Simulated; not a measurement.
# 1T-TiSe2 monolayer in a perpendicular field, part 2 of 2

What dipole does a perpendicular field induce in the 1T-TiSe2 monolayer? A positive field points along +c.

Plane-wave DFT, PBE-D3(BJ), built-in PAW.

So far. Step 2 (Relaxation): The lattice constant a goes from 3.540 to 3.481 Å.

**3. Single point, field 0, start network**

A sawtooth potential applies the field, turning back in the middle of the vacuum. With the dipole correction the typed value is the field outside the slab. The induced dipole is small, so the SCF threshold is tight.

The cell differs from the one that the last finished run ended in (c 37.805 → 21.133 Å).

input.yaml reads:

```yaml
crystal:
  lattice:
    - [3.4807983687, 0.0, 0.0]
    - [-1.7403991844, 3.0144598128, 0.0]
    - [0.0, 0.0, 21.1328976929]
  atoms:
    - { symbol: Se, position: [0.6666666667, 0.3333333333, 0.4258762869] }
    - { symbol: Ti, position: [0.0, 0.0, 0.5] }
    - { symbol: Se, position: [0.3333333333, 0.6666666667, 0.5741237131] }
kpoints:
  mp_grid: { grid: [18, 18, 1] }
  band_path:
    path: [[0, 0, 0], [0.5, 0, 0], [0.33333333, 0.33333333, 0], [0, 0, 0]]
    npoints: 16
hamiltonian:
  xc: pbe
  dispersion: d3bj
scf:
  occupations: { method: fermi_dirac, width: 0.02585 }
  convergence: { dr2_threshold: 1.0e-10 }
efield:
  axis: 3
  dipole_correction: true
  ramp_position: 0.97
  ramp_width: 0.06
  amplitude: 0
output:
  dos: { projected: true, e_range: [-6, 5] }
  write_potential: true
  write_density: true
  volumetric_format: npy
  elf: true
```

On the command line:

```bash
$ dft run input.yaml --threads 2 --pin off --max-ram 3072MiB --backend cpu --events-out ev --progress --plain --runs-dir out
```

Numbers of over 12 decimals in the logs are rounded to 6 here.

The log of the run:

```text
[...]
Crystal: 3 atoms, lattice volume = 221.742 Å³
Basis set: ecut = 420 eV, 4325 PW (Γ)
Bands: 27, of which v1, the nominal top of the filled ones, is band 22 counted from 1 (21 counted from 0)
Symmetry: 6 space group operations
k-points: 37 of 324 (time reversal used)
[...]
SCF iter   1: F=—  HF=-13442.094510 eV  |F-HF|=—  |Δ(HF+E_count)|=         —  Δρ=9.42e-4  dr2=2.42e-3  ethr=1.77e-3  p=0.000 e·Å  D=4.54e-14 V/Å  ΔV_dip=-0.00 eV  dr2_dipole=1.57e-8  V_vac-E_F(+/−)=5.35/5.35 eV  ⟨swp⟩=8.4  Hψ=4768  notcnv=0
efield: sawtooth ramp at fractional position 0.9700 (set: `efield.ramp_position`, or a place that a band, a saddle search or an elastic batch's reference lends), width 0.0600; the density the first Hamiltonian is built on has a dipole p = 0.000 e·Å; the dipole correction subtracts the counter field D = 4.54e-14 V/Å, which shifts the + side's vacuum level by -0.00 eV against the − side's; the planar-averaged density in the ramp window peaks in size at 8.1e-6 e/Å³
[...]
SCF iter   2: F=—  HF=-13442.096104 eV  |F-HF|=—  |Δ(HF+E_count)|=   1.59e-3  Δρ=8.67e-4  dr2=4.67e-3  ethr=5.51e-6  p=0.000 e·Å  D=1.79e-5 V/Å  ΔV_dip=-0.00 eV  dr2_dipole=9.47e-8  V_vac-E_F(+/−)=5.30/5.30 eV  ⟨swp⟩=2.9  Hψ=2328  notcnv=0  defer=10
[...]
SCF iter   9: F=-13442.095706 eV  HF=-13442.095706 eV  |F-HF|=1.64e-11  |Δ(HF+E_count)|=  2.15e-10  Δρ=4.73e-8  dr2=1.65e-11  ethr=1.00e-12  p=0.000 e·Å  D=2.63e-7 V/Å  ΔV_dip=-0.00 eV  dr2_dipole=2.58e-12  V_vac-E_F(+/−)=5.26/5.26 eV  ⟨swp⟩=4.7  Hψ=2605  notcnv=0
SCF 1 converged in 9 iterations: F = -13442.095706 eV  dr2 = 1.65e-11
[...]
NSCF: frozen V_eff on 49 k-points
efield: sawtooth ramp at fractional position 0.9700 (kept from the solve that this one continues, or follows in the run), width 0.0600; the density the first Hamiltonian is built on has a dipole p = 0.000 e·Å; the dipole correction subtracts the counter field D = 2.63e-7 V/Å, which shifts the + side's vacuum level by -0.00 eV against the − side's; the planar-averaged density in the ramp window peaks in size at 4.7e-6 e/Å³
WARN: The output density's exchange-correlation potential varies sharply where the density is thin. Do not read a vacuum level from v_tot or v_xc, or from such a field of the output density. On a cell that repeats whose density bears no net charge and no dipole along the vacuum's axis use v_es (v_loc + v_h of the components); under efield.dipole_correction with no amplitude use v_es + v_field, which holds any externa [...]
SCF converged after 9 iterations
Free energy (F): -13442.095706 eV
[...]
Internal energy: -13442.093794 eV  (E = F + TS)
E sigma→0 (E₀):  -13442.094750 eV
Entropy (-TS):   -0.001911 eV (-0.637 meV/atom)
Fermi energy:    -0.894902 eV
Dipole field:    D = -0.000002 V/Å  (p = -0.000002 e·Å, saw-weighted, corrected)
Work function:   Φ+ = 5.2587 eV   Φ− = 5.2586 eV
Levels:          The Fermi level and band energies are counted from a zero that moves with the ramp; work functions are not
[...]
--- Band table (eV; the first three rows and the last of 37) ---
  k-point 0: bands = [... 18 lower, -2.9870, -2.4586, -0.3797, -0.3797, -0.2923, -0.2923, -0.1261, 2.6842, ... 1 higher]
  k-point 1: bands = [... 18 lower, -2.9780, -2.2891, -0.8680, -0.7024, -0.2591, 0.0111, 0.1081, 2.4822, ... 1 higher]
  k-point 2: bands = [... 18 lower, -2.9552, -2.0622, -1.6079, -1.0528, -0.3091, 0.3019, 0.3305, 2.0784, ... 1 higher]
  k-point 36: bands = [... 18 lower, -4.9141, -3.6687, -3.2277, -3.2277, 0.3768, 0.5995, 0.5995, 2.0989, ... 1 higher]
```

It took 39 s on 2 threads of Intel Xeon at 2.50GHz (Skylake/Cascade Lake), shared host; peak memory 0.58 GiB; 61 s of CPU time.

In the SCF lines HF is the Harris–Foulkes energy and dr2 the Hartree energy of the density residual, in eV; the loop may stop once dr2 is under the threshold and the program's other checks hold. Hψ counts applications of the Hamiltonian.

Numbers from this step:

```
energy at zero smearing   : -13442.0947 eV
work function, upper face : 5.259 eV
dipole along the normal   : -2.19e-6 e·Å
```

Running mean over a fixed 2.8 Å (it still follows the layers) of the planar mean; the ramp of the sawtooth is left out. The electron's electrostatic potential energy less the Fermi level by z:

z (Å), electron's electrostatic potential energy less the Fermi level (eV) and a bar from the least value:
```
     2.94       5.26 ##############################
     3.38       5.26 ##############################
     3.82       5.26 ##############################
     4.11       5.26 ##############################
     4.55       5.26 ##############################
     4.99       5.26 ##############################
     5.43       5.25 ##############################
     5.87       5.23 ##############################
     6.16       5.18 ##############################
     6.60       4.98 #############################
     7.04       4.21 ###########################
     7.48       2.92 ########################
     7.92       1.47 ####################
     8.37      -0.10 ################
     8.66      -1.23 #############
     9.10      -3.22 ########
     9.54      -5.06 ###
     9.98      -5.85 #
    10.42      -6.07 
    10.71      -6.07 
    11.15      -5.85 #
    11.59      -5.06 ###
    12.03      -3.22 ########
    12.47      -1.23 #############
    12.77      -0.10 ################
    13.21       1.47 ####################
    13.65       2.92 ########################
    14.09       4.21 ###########################
    14.53       4.98 #############################
    14.97       5.18 ##############################
    15.26       5.23 ##############################
    15.70       5.25 ##############################
    16.14       5.26 ##############################
    16.58       5.26 ##############################
    17.02       5.26 ##############################
    17.32       5.26 ##############################
    17.76       5.26 ##############################
    18.20       5.26 ##############################
```

The density of states has structure finer than the step of the table below, so its rows give means over 0.25 eV, whole bins alone (the curve runs from -6 to 1.99 eV). Peaks (eV: height): -4.040: 16.5, -3.130: 6.69, -2.750: 6.10, -2.060: 8.23, 0.620: 7.51, 1.470: 10.5, 1.770: 15.6.

The density of states by energy, zero at the Fermi level; means over each step:

```
energy (eV)  density of states (states/eV a cell)
      -5.50                                     0
      -5.25                                0.0808
      -5.00                                 0.949
      -4.75                                  1.05
      -4.50                                  1.93
      -4.25                                  2.18
      -4.00                                  5.75
      -3.75                                  2.25
      -3.50                                  1.00
      -3.25                                  1.62
      -3.00                                  3.16
      -2.75                                  3.40
      -2.50                                  3.48
      -2.25                                  4.54
      -2.00                                  4.39
      -1.75                                  2.71
      -1.50                                  2.14
      -1.25                                  2.78
      -1.00                                  2.34
      -0.75                                 0.903
      -0.50                                 0.519
      -0.25                                 0.350
       0.00                                 0.976
       0.25                                  1.55
       0.50                                  2.78
       0.75                                  2.08
       1.00                                  1.37
       1.25                                  3.22
       1.50                                  5.71
       1.75                                  6.08
```

Projected DOS per atom over height of the atomic layer and energy from the Fermi level. Layers: Se Ti Se from below.

Ten even steps from '_' (0.00 states/eV) to '@' (4.88 states/eV), each cell a mean:
```
__**__
..@@..
__::__
__--__
__--__
__..__
______
______
::__::
..__..
::..::
------
::::::
::..::
..__..
..__..
--..--
......
______
______
______
______
```
Columns: height of the atomic layer (Å) from 9 to 12.1; rows upwards: energy from the Fermi level (eV) from -5.96 to 1.96.

The electronic bands at the labelled points (eV, zero at the Fermi level):

```
  point  band 19  band 20  band 21  band 22  band 23  band 24  band 25  band 26
      Γ    -2.09    -1.56     0.52     0.52     0.60     0.60     0.77     3.58
halfway    -2.77    -2.04    -1.15    -0.80     0.27     1.53     1.57     2.64
      M    -2.76    -2.28    -1.95    -0.98    -0.09     1.47     1.88     3.45
halfway    -2.79    -2.59    -2.25    -2.03     0.71     1.54     1.73     2.82
      K    -4.02    -2.77    -2.33    -2.33     1.27     1.49     1.49     2.99
halfway    -3.06    -2.08    -1.82    -1.09     0.71     1.25     1.75     2.62
      Γ    -2.09    -1.56     0.52     0.52     0.60     0.60     0.77     3.58
```

ELF in the ca plane at fractional y = 0.000, with atoms of Ti within 0.2 Å of it. It is the smooth field of the valence electrons, not physical close to the nuclei.

Ten even steps from '0' (0.00) to '9' (0.74), each cell a mean:
```
00000000000000000001213746611110000000000000
00000000000000000134542576335532100000000000
00000000000000012578985211379886310000000000
00000000000000025899998523799998631000000000
00000000000000135899998634899999741000000000
00000000000000014689997312589997521000000000
00000000000000001357763233257764200000000000
00000000000000000012322778513321000000000000
00000000000000000001103614611100000000000000
```
Columns run along c (16.0 Å, from fractional 0.08 to 0.84 of the cell), rows up along a (3.5 Å). Atoms in or near the plane, at fractional coordinates: Ti at (0.50, 0.00).

Valence density in the ca plane at fractional y = 0.000, with atoms of Ti within 0.2 Å of it. It is the smooth field of the valence electrons, not physical close to the nuclei.

Ten steps, logarithmic in the rise over the least value, from '0' (0.00 × 1e0 e/Å³) to '9' (9.65 × 1e0 e/Å³), each cell a mean:
```
00000000000000000001125899631110000000000000
00000000000000000011223566422210000000000000
00000000000000000112332222233221000000000000
00000000000000000123333222233321000000000000
00000000000000000123333222233331000000000000
00000000000000000123332222233321000000000000
00000000000000000012223344322211000000000000
00000000000000000001124788522110000000000000
00000000000000000001125899731100000000000000
```
Columns run along c (16.0 Å, from fractional 0.08 to 0.84 of the cell), rows up along a (3.5 Å). Atoms in or near the plane, at fractional coordinates: Ti at (0.50, 0.00).

Electrostatic potential energy in the ca plane at fractional y = 0.000, with atoms of Ti within 0.2 Å of it. With pseudopotentials it is smooth inside the atoms' cores, unlike the true potential.

Values in eV, 5 rows by 16 columns, each cell a mean:
```
  4   4   4   4   4   4   4   0 -23 -23   0   4   4   4   4   4
  4   4   4   4   4   4   2  -2  -5  -5  -2   2   4   4   4   4
  4   4   4   4   4   4   1  -6  -1  -1  -6   1   4   4   4   4
  4   4   4   4   4   4   3  -1 -10 -10  -1   3   4   4   4   4
  4   4   4   4   4   4   4  -1 -26 -25   0   4   4   4   4   4
```
Columns run along c (16.0 Å, from fractional 0.08 to 0.84 of the cell; values clipped at the 3rd and 97th percentile), rows up along a (3.5 Å). Atoms in or near the plane, at fractional coordinates: Ti at (0.50, 0.00).

The work function of the upper face is 5.26 eV.

**4. Single point, field 0.1 V/Å**

Changes to input.yaml since step 3:

```diff
@@ -23,7 +23,6 @@
   dipole_correction: true
-  ramp_position: 0.97
-  ramp_width: 0.06
-  amplitude: 0
+  ramp_position: 0.9479
+  ramp_width: 0.1041
+  amplitude: 0.1
 output:
-  dos: { projected: true, e_range: [-6, 5] }
   write_potential: true
@@ -31,2 +30 @@
   volumetric_format: npy
-  elf: true
```

The log of the run:

```text
[...]
Crystal: 3 atoms, lattice volume = 221.742 Å³
Basis set: ecut = 420 eV, 4325 PW (Γ)
Bands: 27, of which v1, the nominal top of the filled ones, is band 22 counted from 1 (21 counted from 0)
Symmetry: 6 space group operations
k-points: 37 of 324 (time reversal used)
[...]
k-point 0: bands = [... 18 lower, -2.9873, -2.4590, -0.3801, -0.3801, -0.2927, -0.2927, -0.1265, 2.6838, ... 1 higher]
  k-point 1: bands = [... 18 lower, -2.9783, -2.2896, -0.8684, -0.7027, -0.2594, 0.0108, 0.1077, 2.4818, ... 1 higher]
  k-point 2: bands = [... 18 lower, -2.9556, -2.0626, -1.6083, -1.0531, -0.3094, 0.3015, 0.3301, 2.0778, ... 1 higher]
  k-point 36: bands = [... 18 lower, -4.9094, -3.6690, -3.2375, -3.2186, 0.3765, 0.5991, 0.5992, 2.0970, ... 1 higher]
[key lines of the parts left out:]
SCF converged after 11 iterations
Free energy (F): -13442.097260 eV
Fermi energy:    -0.895238 eV
Dipole field:    D = 0.025374 V/Å  (p = 0.031094 e·Å, saw-weighted, corrected)
```

Run time: 41 s. Hardware: 2 threads; peak memory 0.57 GiB.

The dipole is 0.0311 e·Å.

**5. Single point, field -0.1 V/Å**

Changes to input.yaml since step 4:

```diff
@@ -25,3 +25,3 @@
   ramp_width: 0.1041
-  amplitude: 0.1
+  amplitude: -0.1
 output:
```

The log of the run:

```text
[...]
Crystal: 3 atoms, lattice volume = 221.742 Å³
Basis set: ecut = 420 eV, 4325 PW (Γ)
Bands: 27, of which v1, the nominal top of the filled ones, is band 22 counted from 1 (21 counted from 0)
Symmetry: 6 space group operations
k-points: 37 of 324 (time reversal used)
[...]
k-point 0: bands = [... 18 lower, -2.9875, -2.4592, -0.3802, -0.3802, -0.2929, -0.2929, -0.1267, 2.6837, ... 1 higher]
  k-point 1: bands = [... 18 lower, -2.9785, -2.2897, -0.8685, -0.7029, -0.2596, 0.0106, 0.1076, 2.4816, ... 1 higher]
  k-point 2: bands = [... 18 lower, -2.9558, -2.0628, -1.6084, -1.0533, -0.3096, 0.3014, 0.3299, 2.0777, ... 1 higher]
  k-point 36: bands = [... 18 lower, -4.9096, -3.6692, -3.2377, -3.2188, 0.3763, 0.5990, 0.5990, 2.0968, ... 1 higher]
[key lines of the parts left out:]
SCF converged after 11 iterations
Free energy (F): -13442.097260 eV
Fermi energy:    -0.895396 eV
Dipole field:    D = -0.025374 V/Å  (p = -0.031094 e·Å, saw-weighted, corrected)
```

The job ended after 43 s (2 threads; peak memory 0.57 GiB; 64 s of CPU time).

The dipole is -0.0311 e·Å.

**6. Response, atoms held**

This step: plane-wave DFT, PBE-D3(BJ), built-in PAW; response to a field along the normal, atoms held.

The dipoles give the slope, and the difference of two potentials shows where the field is screened.

This step gave:

| Quantity | Value |
| --- | --- |
| equivalent conductor thickness p/(ε₀AE) | 5.362 Å |
| distance between the outer atoms | 3.133 Å |

Table of dipole of the cell by applied field:

```
applied field (V/Å)  dipole of the cell (e·Å)
            -0.1000                   -0.0311
             0.0000                   -2.2e-6
             0.1000                    0.0311
```

Local field over the applied field, running mean. From the potentials at -0.1 and 0.1 V/Å; running mean over 2.5 Å. Table of local field over applied field by z:

```
z (Å)  local field over applied field
 4.11                           0.999
 4.55                           0.999
 4.99                           0.996
 5.43                           0.989
 5.87                           0.973
 6.31                           0.936
 6.75                           0.861
 7.19                           0.738
 7.63                           0.586
 8.07                           0.428
 8.51                           0.274
 8.95                           0.148
 9.39                          0.0742
 9.83                          0.0443
10.27                          0.0283
10.86                          0.0283
11.30                          0.0443
11.74                          0.0742
12.18                           0.148
12.62                           0.274
13.06                           0.428
13.50                           0.586
13.94                           0.738
14.38                           0.861
14.82                           0.936
15.26                           0.973
15.70                           0.989
16.14                           0.996
16.58                           0.999
17.02                           0.999
```

Electrons, planar mean, per unit field. Induced electron density against z:

```
z (Å)  induced electron density (e/Å³ per V/Å)
 4.11                                   2.1e-6
 4.55                                   6.0e-6
 4.99                                   1.7e-5
 5.43                                   4.6e-5
 5.87                                   1.2e-4
 6.31                                   3.1e-4
 6.75                                   7.3e-4
 7.19                                  0.00163
 7.63                                  0.00303
 8.07                                  0.00370
 8.51                                  0.00179
 8.95                                   5.6e-4
 9.39                                   7.3e-4
 9.83                                  -3.2e-4
10.27                                  -7.1e-4
10.86                                   7.1e-4
11.30                                   3.2e-4
11.74                                  -7.3e-4
12.18                                  -5.6e-4
12.62                                 -0.00179
13.06                                 -0.00370
13.50                                 -0.00303
13.94                                 -0.00163
14.38                                  -7.3e-4
14.82                                  -3.1e-4
15.26                                  -1.2e-4
15.70                                  -4.6e-5
16.14                                  -1.7e-5
16.58                                  -6.0e-6
17.02                                  -2.1e-6
```

By hand: between -0.1 and 0.1 V/Å the dipole changes by 0.06219 e·Å, a slope of 0.3109 e·Å²/V. A perfect conductor of thickness t has p = ε₀AEt, so t = 180.95 × 0.3109 / 10.493 = 5.36 Å (e/ε₀ = 180.95 V·Å, A in Å²).

The induced dipole is that of a conductor 5.36 Å thick.

**7. Results**

* gap without field: none
* work function, upper face: 5.26 eV
* equivalent conductor thickness, atoms held: 5.36 Å

**Reading.** The induced dipole equals that of a perfect conductor 5.36 Å thick, while the outer atoms lie 3.13 Å apart. There is no gap over 0.03 eV, with or without the field. The main runs have no spin polarisation; a magnetic state could lie lower and would change these results. Spin-orbit coupling is left out.

[Logs are printed without paths, hosts, clocks, repeated set-up lines and the standing remarks that a program may print on its own settings, such as how far it seeks lower states.]

[Hosts, paths, dates, database ids (printed as entryN), source tags and the programs' standing remarks are cut or masked in the printed files.]

[Maps of the electrostatic potential energy from the program leave out the sawtooth potential of an applied field or a dipole correction, so their vacuum need not be flat; planar profiles and work functions include it.]

[The density of states shown here was stored with 400 of the rows of the run's finer table, so its peaks can read low, often by over a quarter, or be missed, and its means over a window can be off by a tenth or more.]
